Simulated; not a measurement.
# CsSnI3 (model cell, started as cubic perovskite with Sn in the octahedra): following an unstable mode, part 2 of 2

Wanted: the energy along a soft mode of CsSnI3 (model cell, started as cubic perovskite with Sn in the octahedra) and the structure at the end.

DFT LDA, scalar-relativistic, plane waves, PAW; PAW set soft_1.

So far. Step 5 (Energy along the mode, all amplitudes (two of the runs …): The lowest of the steps tried is at 0.45 Å, 7.78 meV/atom below the parent; the bottom of the well need not coincide with a step. Step 7 (The new phase in its own primitive cell): The largest force component left is 0.17 meV/Å and the pressure is 0.000 GPa, within the tolerances set. The cell now holds 43.19 Å³/atom. The relaxed cell has a = 8.625, c = 20.114 Å (conventional setting).

The structure was built from a prototype and need not be the compound's stable phase.

In doubt: the program warns that the response may not be converged on this k-mesh (step 8), which bears on the force constants and all frequencies.

### 8. Modes of the new phase, occupations fixed

A relaxed structure may still be a saddle point, so its zone-centre modes are computed. The response to a homogeneous field gives the Born charges and the dielectric tensor.

The input, input.yaml:

```yaml
crystal:
  lattice:
    - [4.3123398356, 2.4897305649, 6.7046661043]
    - [-4.3123398356, 2.4897305649, 6.7046661043]
    - [0.0, -4.9794611298, 6.7046661044]
  atoms:
    - { symbol: Cs, position: [0.25, 0.25, 0.25] }
    - { symbol: Cs, position: [0.75, 0.75, 0.75] }
    - { symbol: Sn, position: [0.5, 0.5, 0.5] }
    - { symbol: Sn, position: [0.0, 0.0, 0.0] }
    - { symbol: I, position: [0.1882825359, 0.75, 0.3117174641] }
    - { symbol: I, position: [0.8117174641, 0.25, 0.6882825359] }
    - { symbol: I, position: [0.6882825359, 0.8117174641, 0.25] }
    - { symbol: I, position: [0.3117174641, 0.1882825359, 0.75] }
    - { symbol: I, position: [0.75, 0.3117174641, 0.1882825359] }
    - { symbol: I, position: [0.25, 0.6882825359, 0.8117174641] }
kpoints:
  mp_grid: { grid: [6, 6, 6] }
hamiltonian:
  xc: lda
  pseudopotentials: { kind: paw, paw: { folder: soft_1 }, xc_functional: pbe }
scf:
  occupations: { method: fixed }
output:
  eigenvalues: true
phonons:
  method: dfpt
  dielectric: true
  rigid_motions: translations
```

On the command line:

```bash
> dft run input.yaml --threads 8 --pin off --max-ram 16384MiB --backend cpu --events-out ev --progress --plain --runs-dir out
```

Elapsed: 31 min, on 8 threads of Arm Neoverse V1, shared host; peak memory 13 GiB; 4 h of CPU time.

Numbers from this step:

| Quantity | Value |
| --- | --- |
| sum-rule residual before enforcement | 6.78e-4 eV/Å² |
| miss of the charge sum rule | 0.05068 e |
| estimated error of the dielectric tensor | 7.095 |
| estimated error of the Born charges | 4.628 e |
| point group | -3m |
| highest optical mode at the zone centre (no LO-TO term) | 121.8 cm⁻¹ |
| lowest optical zone-centre mode | -11.74 cm⁻¹ |
| mean high-frequency dielectric constant | 9.449 |
| largest Born charge (third of the trace) | 5.486 e |
| top of the zone-centre spectrum with the field | 137.8 cm⁻¹ |

Patterns of degenerate modes are one choice out of their space. The modes at Γ (shares of kinetic energy by element, %) (negative means imaginary):

```
mode  frequency (cm⁻¹)  symmetry  Cs %  Sn %  I %
   1             -11.7        Eg     6     0   94
   2             -11.7        Eg     6     0   94
   3               0.0  acoustic    21    19   60
   4               0.0  acoustic    21    19   60
   5               0.0  acoustic    21    19   60
   6              14.5       A2u    72     0   27
   7              17.8       A2g   100     0    0
   8              18.2        Eu    11     0   89
   9              18.2        Eu    11     0   89
  10              32.9       A2u     7    28   65
  11              34.3        Eu    18    49   33
  12              34.3        Eu    18    49   33
  13              36.3       A1g     0     0  100
  14              37.9        Eg    67     0   33
  15              37.9        Eg    67     0   33
  16              42.3       A2g     0     0  100
  17              46.9       A1u     0     2   98
  18              54.9        Eu    49     4   47
  19              54.9        Eu    49     4   47
  20              60.5        Eg    26     0   74
  21              60.5        Eg    26     0   74
  22              80.5       A2u     0    52   48
  23              81.7        Eu     0    30   70
  24              81.7        Eu     0    30   70
  25             110.8        Eg     0     0  100
  26             110.8        Eg     0     0  100
  27             113.6       A1u     0    98    2
  28             118.8        Eu     0    98    2
  29             118.8        Eu     0    98    2
  30             121.8       A2g     0     0  100
```

Displacements in mode 6 (14.5 cm⁻¹), the largest set to 1:
```
Cs1  0.00  0.00  1.00
Cs2  0.00  0.00  1.00
Sn3  0.00  0.00 -0.09
Sn4  0.00  0.00 -0.09
I5   0.14 -0.08 -0.32
I6   0.14 -0.08 -0.32
I7   0.00  0.17 -0.32
I8   0.00  0.17 -0.32
I9  -0.14 -0.08 -0.32
I10 -0.14 -0.08 -0.32
```

Displacements in mode 27 (113.6 cm⁻¹), the largest set to 1:
```
Cs1  0.00  0.00  0.00
Cs2  0.00  0.00  0.00
Sn3  0.00  0.00  1.00
Sn4  0.00  0.00 -1.00
I5  -0.04 -0.06  0.00
I6  -0.04 -0.06  0.00
I7   0.07  0.00  0.00
I8   0.07  0.00  0.00
I9  -0.04  0.06  0.00
I10 -0.04  0.06  0.00
```

High-frequency dielectric tensor, which the program warns is not settled by the k meshes in reach. Tensor:

```
       x      y      z
x  9.754      0      0
y      0  9.754      0
z      0      0  8.839
```

Optical modes at the zone centre, without and with the macroscopic field of the longitudinal modes; each column is sorted by frequency, so a row need not hold one and the same mode. Modes with and without the field, by row:

```
rank among optical modes  no field (cm⁻¹)  q along (1, 0, 0) (cm⁻¹)  q along (0, 0, 1) (cm⁻¹)
                       1            -11.7                     -11.7                     -11.7
                       2            -11.7                     -11.7                     -11.7
                       3             14.5                      14.5                      17.8
                       4             17.8                      17.8                      18.2
                       5             18.2                      18.2                      18.2
                       6             18.2                      20.6                      18.9
                       7             32.9                      32.9                      32.9
                       8             34.3                      34.3                      34.3
                       9             34.3                      36.3                      34.3
                      10             36.3                      37.7                      36.3
                      11             37.9                      37.9                      37.9
                      12             37.9                      37.9                      37.9
                      13             42.3                      42.3                      42.3
                      14             46.9                      46.9                      46.9
                      15             54.9                      54.9                      54.9
                      16             54.9                      58.5                      54.9
                      17             60.5                      60.5                      60.5
                      18             60.5                      60.5                      60.5
                      19             80.5                      80.5                      81.7
                      20             81.7                      81.7                      81.7
                      21             81.7                     110.8                     110.8
                      22            110.8                     110.8                     110.8
                      23            110.8                     113.6                     113.6
                      24            113.6                     117.3                     118.8
                      25            118.8                     118.8                     118.8
                      26            118.8                     121.8                     121.8
                      27            121.8                     137.8                     134.6
```

Born charge (rows field, columns displacement) (e), principal values of the symmetric part by kind of site:

```
atom  atoms with these values    low  middle   high   mean
 Cs1                        2   1.28    1.33   1.33   1.31
 Sn3                        2   5.06    5.70   5.70   5.49
  I5                        6  -5.44   -0.68  -0.68  -2.27
```

In full for I5:

```
-3.17  1.44 -1.80
 1.44 -1.51  1.04
-1.98  1.14 -2.11
```

Transverse modes; imaginary modes are left out. Lines of the infrared spectrum (strongest = 100):

```
position (cm⁻¹)  lines merged  relative intensity
             14             1                 2.0
             18             2                 4.0
             33             1                 0.0
             34             1                 8.6
             36             1                 0.0
             38             1                 0.0
             42             1                 0.0
             47             1                 0.0
             55             1                  14
             60             1                 0.0
             80             1                  52
             82             1                 100
            111             1                 0.0
            114             1                 0.0
            119             1                 2.2
            122             1                 0.0
```

Before it was imposed, the acoustic sum rule was missed by 6.8e-4 eV/Å² and the charge sum rule by 0.051 e. The charge miss is large and points to the mesh or the basis. The lowest optical mode is imaginary, 11.7i cm⁻¹, so the energy falls along it.

The log warns of the k mesh: “the force constants stand on the 6×6×6 k-mesh, whose period is 8.73 times the interband length at k = (0.0000, 0.0000, 0.0000), direct gap 0.306 eV, under 14: take them and everything formed from them as unconverged”.

### 9. Summary of results

```json
{
  "unstable mode of the parent": "q = (-0.5, -0.5, -0.5), 24i cm⁻¹",
  "depth at the lowest point sampled": "7.78 meV/atom",
  "largest atomic shift at that point": "0.45 Å",
  "space group reached (within 0.01 Å)": "R-3c",
  "energy gained over the parent (first relaxation, on the mesh of the frozen mode)": "9.96 meV/atom",
  "volume per atom, phase reached": "43.2 Å³",
  "gap on the k-mesh, phase reached": "0.306 eV",
  "lowest optical zone-centre mode, phase reached": "-11.7 cm⁻¹",
  "highest optical mode at the zone centre (no LO-TO term), phase reached": "122 cm⁻¹"
}
```

In words: Along this mode the structure falls into R-3c, 9.96 meV/atom below the parent. At the parent's cell the well is 7.776 meV/atom deep on the steps tried, with its lowest point at a shift of 0.45 Å. Relaxing atoms and cell changes the gain by +2.18 meV/atom against the lowest step (energies at zero smearing). The new phase still has an imaginary mode at the zone centre of its cell, so it is a saddle point on the way to a lower structure. Of the 4 patterns followed to their end from this parent, this one ends 4.20 meV/atom above the lowest, P4/mbm. Each path keeps the symmetry of its pattern, so a lower phase may lie along a pattern not tried. With the field response the log warns that the k mesh is coarse for the force constants too, so the frequencies may not be converged. With no gap, or one that is small against the smearing, the frequencies hang on the k mesh and the smearing, most of all near Kohn anomalies. In at least one run the field response is not settled by the k meshes in reach, so its dielectric tensor, Born charges and longitudinal modes are rough. A semilocal functional can close a gap that the real compound would have, so the metallic treatment may be an artefact of the level. Spin-orbit coupling is left out, which can matter for the heavy elements here. The PAW files were made for PBE and serve the other functionals too. The starting cell was built on a prototype and not taken from a measurement, so the phase need not exist.

[Logs are printed without paths, hosts, clocks, repeated set-up lines and the standing remarks that a program may print on its own settings, such as how far it seeks lower states.]

[Hosts, paths, dates, database ids (printed as entryN), source tags and the programs' standing remarks are cut or masked in the printed files.]
